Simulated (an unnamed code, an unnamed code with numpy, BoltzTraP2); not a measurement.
# Band extrema and thermoelectric coefficients of BaCaS2 (invented, CuAu-ordered zincblende type), part 3 of 4

Aim: where do the bands of BaCaS2 (invented, CuAu-ordered zincblende type) have their extrema, how heavy are electrons and holes, and what Seebeck coefficient follows?

unnamed code; DFT PBE, scalar-relativistic, plane waves, PAW.

So far. Step 2 (A first look on a coarse mesh): The cell starts stretched (-1.3 GPa), and the mesh shows a gap of 2.47 eV. Step 6 (Band mesh and path): On this path the gap is indirect, 2.47 eV, with the valence top at M and the conduction bottom at Γ. The least direct gap is 3.01 eV. The relaxed cell has a = 4.748, c = 6.547 Å (conventional setting).

### 9. Curvature at the band edges

Central differences along 13 directions give the curvature at each extremum. Two step lengths are used, which the caption names.

input.yaml reads:

```yaml
crystal:
  lattice:
    - [4.7479393658, 0.0, 0.0]
    - [0.0, 4.7479393658, 0.0]
    - [0.0, 0.0, 6.5468328124]
  atoms:
    - { symbol: Ca, position: [0.0, 0.0, 0.0] }
    - { symbol: Ba, position: [0.5, 0.5, 0.5] }
    - { symbol: S, position: [0.0, 0.5, 0.2153423656] }
    - { symbol: S, position: [0.5, 0.0, 0.7846576344] }
kpoints:
  mp_grid: { grid: [6, 6, 4] }
hamiltonian:
  xc: pbe
scf:
  occupations: { method: gaussian, width: 0.01 }
  n_extra_bands: 10
output:
  eigenvalues: true
  eigenstates:
    kpoints:
      - [0.0, 0.0, 0.0]
      - [0.006045264, 0.0, 0.0]
      - [0.0, 0.006045264, 0.0]
      - [0.0, 0.0, 0.008335686]
      - [0.004274647, 0.004274647, 0.0]
      - [0.004274647, -0.004274647, 0.0]
      - [0.004274647, 0.0, 0.00589422]
      - [0.004274647, 0.0, -0.00589422]
      [... 257 more points cut here ...]
checkpoint:
  read: start.run
  write: ck
  compress: false
  write_wavefunctions: false
  write_every: 100000
```

Launch:

```console
$ dft run input.yaml --threads 2 --pin off --max-ram 5120MiB --backend cpu --events-out ev --progress --plain --runs-dir out
```

Numbers of over 12 decimals in the logs are rounded to 6 here.

Log:

```text
[...]
Crystal: 4 atoms, lattice volume = 147.585 Å³
Basis set: ecut = 420 eV, 2893 PW (Γ)
Bands: 26, of which v1, the nominal top of the filled ones, is band 16 counted from 1 (15 counted from 0)
Symmetry: 8 space group operations
[...]
k-points: 30 of 144 (time reversal used)
[...]
SCF iter   3: F=-9578.035984 eV  HF=-9578.035984 eV  |F-HF|=2.21e-9  |Δ(HF+E_count)|=  1.64e-10  Δρ=1.02e-6  dr2=1.38e-9  ethr=1.77e-11  ⟨swp⟩=1.0  Hψ=1797  notcnv=0
SCF 1 converged in 3 iterations: F = -9578.035984 eV  dr2 = 1.38e-9
[...]
SCF converged after 3 iterations
Free energy (F): -9578.035984 eV
[...]
Internal energy: -9578.035984 eV  (E = F + TS)
E sigma→0 (E₀):  -9578.035984 eV
Fermi energy:    4.638141 eV
[...]
--- Band table (eV; the first three rows and the last of 30) ---
  k-point 0: bands = [... 12 lower, 2.4421, 2.5192, 2.8591, 2.8591, 5.8717, 6.4983, 7.8908, 8.2382, ... 6 higher]
  k-point 1: bands = [... 12 lower, 2.4181, 2.4181, 2.8718, 2.8718, 6.3354, 6.6846, 7.7554, 8.3477, ... 6 higher]
  k-point 2: bands = [... 12 lower, 2.3957, 2.3957, 2.8829, 2.8829, 6.9415, 7.1303, 7.3237, 8.5261, ... 6 higher]
  k-point 29: bands = [... 12 lower, 2.5695, 2.6890, 2.9235, 2.9235, 6.6242, 6.6242, 7.0532, 8.2941, ... 6 higher]
```

It took 32 s on 2 threads of Intel Xeon Platinum 8259CL at 2.50GHz (Skylake/Cascade Lake), shared host; peak memory 0.78 GiB.

Numbers from this step:

| Quantity | Value |
| --- | --- |
| gap | 2.467 eV |
| least direct gap at the extrema | 3.013 eV |

Principal masses from central differences at 0.008 and 0.03 1/Å; none where several bands meet, where no mass tensor could be fitted or where the gap at the point is too small for a parabola. Band extrema:

```csv
band,point,k1,k2,k3,valleys in the zone,degeneracy,E - E_VBM (eV),direct gap there (eV),m1 (m_e),m2 (m_e),m3 (m_e),DOS mass of one valley (m_e),conductivity mass (m_e),non-parabolicity (1/eV)
conduction,Γ,0,0,0,1,1,2.467,3.013,0.391,0.391,0.402,0.395,0.395,-
conduction,A,-0.5,-0.5,-0.5,1,2,3.22,3.701,-,-,-,-,-,-
conduction,"(0.31,-0.5,0)",0.3127,-0.5,0,4,1,3.24,3.344,0.948,1.58,3.45,1.73,1.52,-
valence,M,-0.5,-0.5,0,1,1,0,3.327,0.891,2.18,2.18,1.62,1.47,-
valence,Z,0,0,-0.5,1,2,-0.5217,4.059,-,-,-,-,-,-
```

Cartesian directions of the cell. Directional masses, by row:

```
      band          point  branch from the edge  offset from the edge (eV)  m along 100 (m_e)  m along 010 (m_e)  m along 001 (m_e)  m along 110 (m_e)  m along 101 (m_e)  m along 011 (m_e)  m along 111 (m_e)
conduction              Γ                     1                          0              0.391              0.391              0.402              0.391              0.397              0.397              0.395
conduction              A                     1                          0              0.782              0.782                3.3              0.792               1.27               1.27               1.07
conduction              A                     2                          0              0.699              0.699                3.3              0.691               1.16               1.16              0.935
conduction  (0.31,-0.5,0)                     1                          0              0.948               3.44               1.58               1.49               1.18               2.17               1.52
   valence              M                     1                          0               2.17               2.17              0.891               2.18               1.26               1.26               1.47
   valence              Z                     1                          0               6.77               6.77               17.1               11.2               9.57               9.57               12.9
   valence              Z                     2                          0               6.31               6.31               17.1               4.61               9.22               9.22               5.98
```

The refined gap is 2.467 eV, within a few meV of the value on the ground-state mesh. Spin–orbit coupling is left out, and with these heavy atoms it can move the edges and change the masses.

### 10. Boltzmann transport at constant relaxation time

Boltzmann transport with one relaxation time: doping only moves the chemical potential, and τ drops out of the Seebeck and Hall coefficients.

This step: DFT PBE, scalar-relativistic, plane waves, PAW (unnamed code with numpy post-processing).

This step gave:

| Property | Result |
| --- | --- |
| hole density-of-states mass at 300 K | 1.69 m_e, all valleys |
| electron density-of-states mass at 300 K | 0.405 m_e, all valleys; rough where light |
| gap used | 2.467 eV |

Rigid bands, constant relaxation time; rows that the mesh does not resolve are left out; y agrees with x. Transport, by row, the first 40 of 48 rows:

```csv
T (K),"doping (cm^-3, + holes)",mu - E_VBM (eV),S x (uV/K),S z (uV/K),sigma/tau x (1/(Ω m s)),sigma/tau z (1/(Ω m s)),kappa_e/tau x (W/(m K s)),kappa_e/tau z (W/(m K s)),S² sigma/tau x (W/(m K² s)),S² sigma/tau z (W/(m K² s)),"R_H, B along z (cm³/C)",Lorenz number (1e-8 V²/K²),conductivity mass (m_e),minority/majority carriers,mean S with tau ~ 1/DOS (uV/K)
300,-1.00e21,3.108,-14.9,-37,3.09e19,3.65e19,2.44e14,3.03e14,6.83e9,5.00e10,-0.00682,2.68,0.861,3.40e-54,64.8
300,-3.00e20,2.835,-25.7,-26.3,1.74e19,1.60e19,1.23e14,1.14e14,1.15e10,1.11e10,-0.0207,2.37,0.499,4.40e-49,-7.5
300,-1.00e20,2.65,-57.6,-55.1,6.53e18,6.10e18,4.48e13,4.19e13,2.16e10,1.85e10,-0.0625,2.29,0.441,1.70e-45,-35.7
300,-3.00e19,2.545,-115.7,-113.1,2.01e18,1.95e18,1.27e13,1.22e13,2.69e10,2.49e10,-0.208,2.1,0.425,3.30e-43,-82.3
300,-1.00e19,2.492,-190.9,-188.3,6.78e17,6.66e17,4.00e12,3.87e12,2.47e10,2.36e10,-0.622,1.96,0.418,7.60e-42,-147.6
300,-3.00e18,2.451,-286.7,-284,2.04e17,2.02e17,1.16e12,1.13e12,1.68e10,1.63e10,-2.07,1.88,0.415,1.20e-40,-237.8
300,-1.00e18,2.42,-379,-376.2,6.83e16,6.76e16,3.83e11,3.72e11,9.80e9,9.57e9,-6.22,1.86,0.414,1.20e-39,-328
300,-1.00e17,2.359,-576.3,-573.5,6.83e15,6.77e15,3.81e10,3.70e10,2.27e9,2.23e9,-62.2,1.85,0.414,1.30e-37,-524.4
300,1.00e17,0.1632,756.3,757,1.18e15,2.93e15,6.45e9,1.59e10,6.74e8,1.68e9,62.6,1.82,1.6,1.30e-37,704.7
300,1.00e18,0.1036,558,558.7,1.18e16,2.93e16,6.46e10,1.59e11,3.67e9,9.14e9,6.26,1.82,1.6,1.30e-39,506.5
300,3.00e18,0.0748,463.7,464.3,3.53e16,8.78e16,1.94e11,4.77e11,7.59e9,1.89e10,2.08,1.82,1.6,1.40e-40,412.3
300,1.00e19,0.0426,361,361.6,1.17e17,2.92e17,6.49e11,1.59e12,1.53e10,3.82e10,0.625,1.83,1.6,1.20e-41,310.1
300,3.00e19,0.011,269.4,270,3.50e17,8.71e17,1.97e12,4.82e12,2.54e10,6.35e10,0.208,1.86,1.61,1.20e-42,219.7
300,1.00e20,-0.0307,175.7,175.9,1.14e18,2.85e18,6.74e12,1.64e13,3.52e10,8.81e10,0.0624,1.95,1.65,7.10e-44,129.3
300,3.00e20,-0.086,105.9,104,3.22e18,8.08e18,2.08e13,4.99e13,3.62e10,8.74e10,0.0207,2.1,1.75,2.80e-45,64.2
300,1.00e21,-0.1886,56.1,48.5,9.51e18,2.25e19,6.55e13,1.48e14,3.00e10,5.31e10,0.00596,2.24,2.04,1.60e-47,18.9
600,-1.00e21,3.075,-40.1,-70.2,3.08e19,3.62e19,5.51e14,6.79e14,4.96e10,1.78e11,-0.0072,3.03,0.863,2.60e-27,60.5
600,-3.00e20,2.824,-50.9,-55.3,1.67e19,1.55e19,2.22e14,2.23e14,4.33e10,4.74e10,-0.021,2.27,0.518,1.10e-24,-15.5
600,-1.00e20,2.638,-105.6,-103.8,6.37e18,5.93e18,7.81e13,7.44e13,7.10e10,6.39e10,-0.0626,2.06,0.453,1.20e-22,-69.6
600,-3.00e19,2.518,-187.6,-184.3,1.97e18,1.88e18,2.26e13,2.15e13,6.93e10,6.38e10,-0.208,1.91,0.436,4.00e-21,-144.2
600,-1.00e19,2.443,-274.5,-271,6.63e17,6.37e17,7.37e12,7.01e12,5.00e10,4.68e10,-0.624,1.85,0.431,5.10e-20,-226.9
600,-3.00e18,2.375,-375.4,-371.8,2.00e17,1.92e17,2.19e12,2.08e12,2.81e10,2.66e10,-2.08,1.82,0.429,6.40e-19,-325.8
600,-1.00e18,2.316,-469.2,-465.6,6.66e16,6.42e16,7.27e11,6.92e11,1.47e10,1.39e10,-6.24,1.81,0.428,6.00e-18,-419
600,-1.00e17,2.196,-667.3,-663.7,6.66e15,6.43e15,7.26e10,6.91e10,2.96e9,2.83e9,-62.4,1.81,0.428,6.10e-16,-616.8
600,1.00e17,0.3848,854.6,846.4,1.05e15,2.57e15,1.18e10,2.39e10,7.69e8,1.84e9,62.4,1.69,1.81,6.10e-16,791.5
600,1.00e18,0.2657,656.2,648,1.05e16,2.57e16,1.18e11,2.39e11,4.53e9,1.08e10,6.24,1.69,1.81,6.10e-18,593.1
600,3.00e18,0.2087,561.7,553.5,3.16e16,7.70e16,3.53e11,7.17e11,9.96e9,2.36e10,2.08,1.69,1.81,6.80e-19,498.6
600,1.00e19,0.1457,458.4,450.1,1.05e17,2.56e17,1.18e12,2.39e12,2.21e10,5.19e10,0.624,1.7,1.81,6.00e-20,395.3
600,3.00e19,0.087,365,356.4,3.14e17,7.65e17,3.54e12,7.15e12,4.18e10,9.71e10,0.208,1.7,1.82,6.40e-21,302
600,1.00e20,0.0181,265.5,255.9,1.03e18,2.50e18,1.18e13,2.36e13,7.26e10,1.64e11,0.0622,1.73,1.85,5.10e-22,202.8
600,3.00e20,-0.0563,182.1,169.7,2.97e18,7.12e18,3.55e13,6.87e13,9.85e10,2.05e11,0.0206,1.78,1.94,4.00e-23,119.4
600,1.00e21,-0.1689,108.9,86.9,8.83e18,1.98e19,1.14e14,1.94e14,1.05e11,1.49e11,0.00599,1.88,2.26,1.40e-24,42.1
900,-1.00e21,3.029,-69.8,-101.3,3.00e19,3.50e19,8.35e14,9.98e14,1.46e11,3.59e11,-0.00767,3.12,0.89,4.00e-18,45.6
900,-3.00e20,2.798,-81.8,-94.5,1.54e19,1.47e19,3.13e14,3.56e14,1.03e11,1.31e11,-0.0222,2.4,0.558,2.60e-16,-27.6
900,-1.00e20,2.613,-144.6,-147.1,6.02e18,5.64e18,1.05e14,1.10e14,1.26e11,1.22e11,-0.0639,2.02,0.478,8.40e-15,-97.4
900,-3.00e19,2.474,-234.9,-234.7,1.88e18,1.78e18,3.09e13,3.16e13,1.04e11,9.81e10,-0.211,1.87,0.457,1.70e-13,-185.4
900,-1.00e19,2.375,-325.3,-324.4,6.35e17,6.03e17,1.02e13,1.04e13,6.72e10,6.35e10,-0.632,1.83,0.451,1.80e-12,-274
900,-3.00e18,2.276,-427.5,-426.4,1.91e17,1.82e17,3.05e12,3.09e12,3.49e10,3.31e10,-2.1,1.81,0.449,2.10e-11,-375.5
900,-1.00e18,2.19,-521.8,-520.5,6.38e16,6.07e16,1.02e12,1.03e12,1.74e10,1.65e10,-6.31,1.8,0.449,2.00e-10,-469.5
900,-1.00e17,2.011,-720,-718.7,6.38e15,6.08e15,1.01e11,1.03e11,3.31e9,3.14e9,-63.1,1.8,0.449,2.00e-8,-667.6
```

Mean of the diagonal. The Seebeck coefficient by p-type doping:

```
p-type doping (cm^-3)  300 K (μV/K)  600 K (μV/K)  900 K (μV/K)
               1.0e17           756           852           912
               1.0e18           558           654           713
               3.0e18           464           559           618
               1.0e19           361           456           515
               3.0e19           270           362           421
               1.0e20           176           262           319
               3.0e20           105           178           230
               1.0e21          53.6           102           144
```

The density of states has structure finer than the step of the table below, so its rows give means over 0.2 eV, whole bins alone (the curve runs from -1.5 to 3.96 eV). Peaks (eV: height): -1.20: 11.4, -0.96: 19.3, -0.84: 12.4, -0.54: 17.1, 3.30: 6.99, 3.94: 8.31.

The density of states by energy, zero at the valence-band maximum; means over each step:

```csv
energy (eV),density of states (states/eV/cell)
-1.4,5.70
-1.2,8.12
-1.0,11.5
-0.8,8.62
-0.6,13.3
-0.4,5.21
-0.2,1.42
0.0,0.243
0.2,0
0.4,0
0.6,0
0.8,0
1.0,0
1.2,0
1.4,0
1.6,0
1.8,0
2.0,0
2.2,0
2.4,0.00520
2.6,0.0990
2.8,0.185
3.0,0.343
3.2,2.78
3.4,4.71
3.6,4.20
3.8,5.43
```

Settings: bands on 12×12×10 points, 1096 star functions (5 a point), sums on 72×72×55; no shift of the gap.

The thermal density-of-states mass of electrons, 0.41 mₑ, agrees with 0.40 mₑ from the curvature and the valley count.

[end of part 3 of 4]

[Launcher and loader lines and one remark on files are left out of these logs.]

[Logs are printed without paths, hosts, clocks, repeated set-up lines and the standing remarks that a program may print on its own settings, such as how far it seeks lower states.]

[Hosts, paths, dates, database ids (printed as entryN), source tags and the programs' standing remarks are cut or masked in the printed files.]
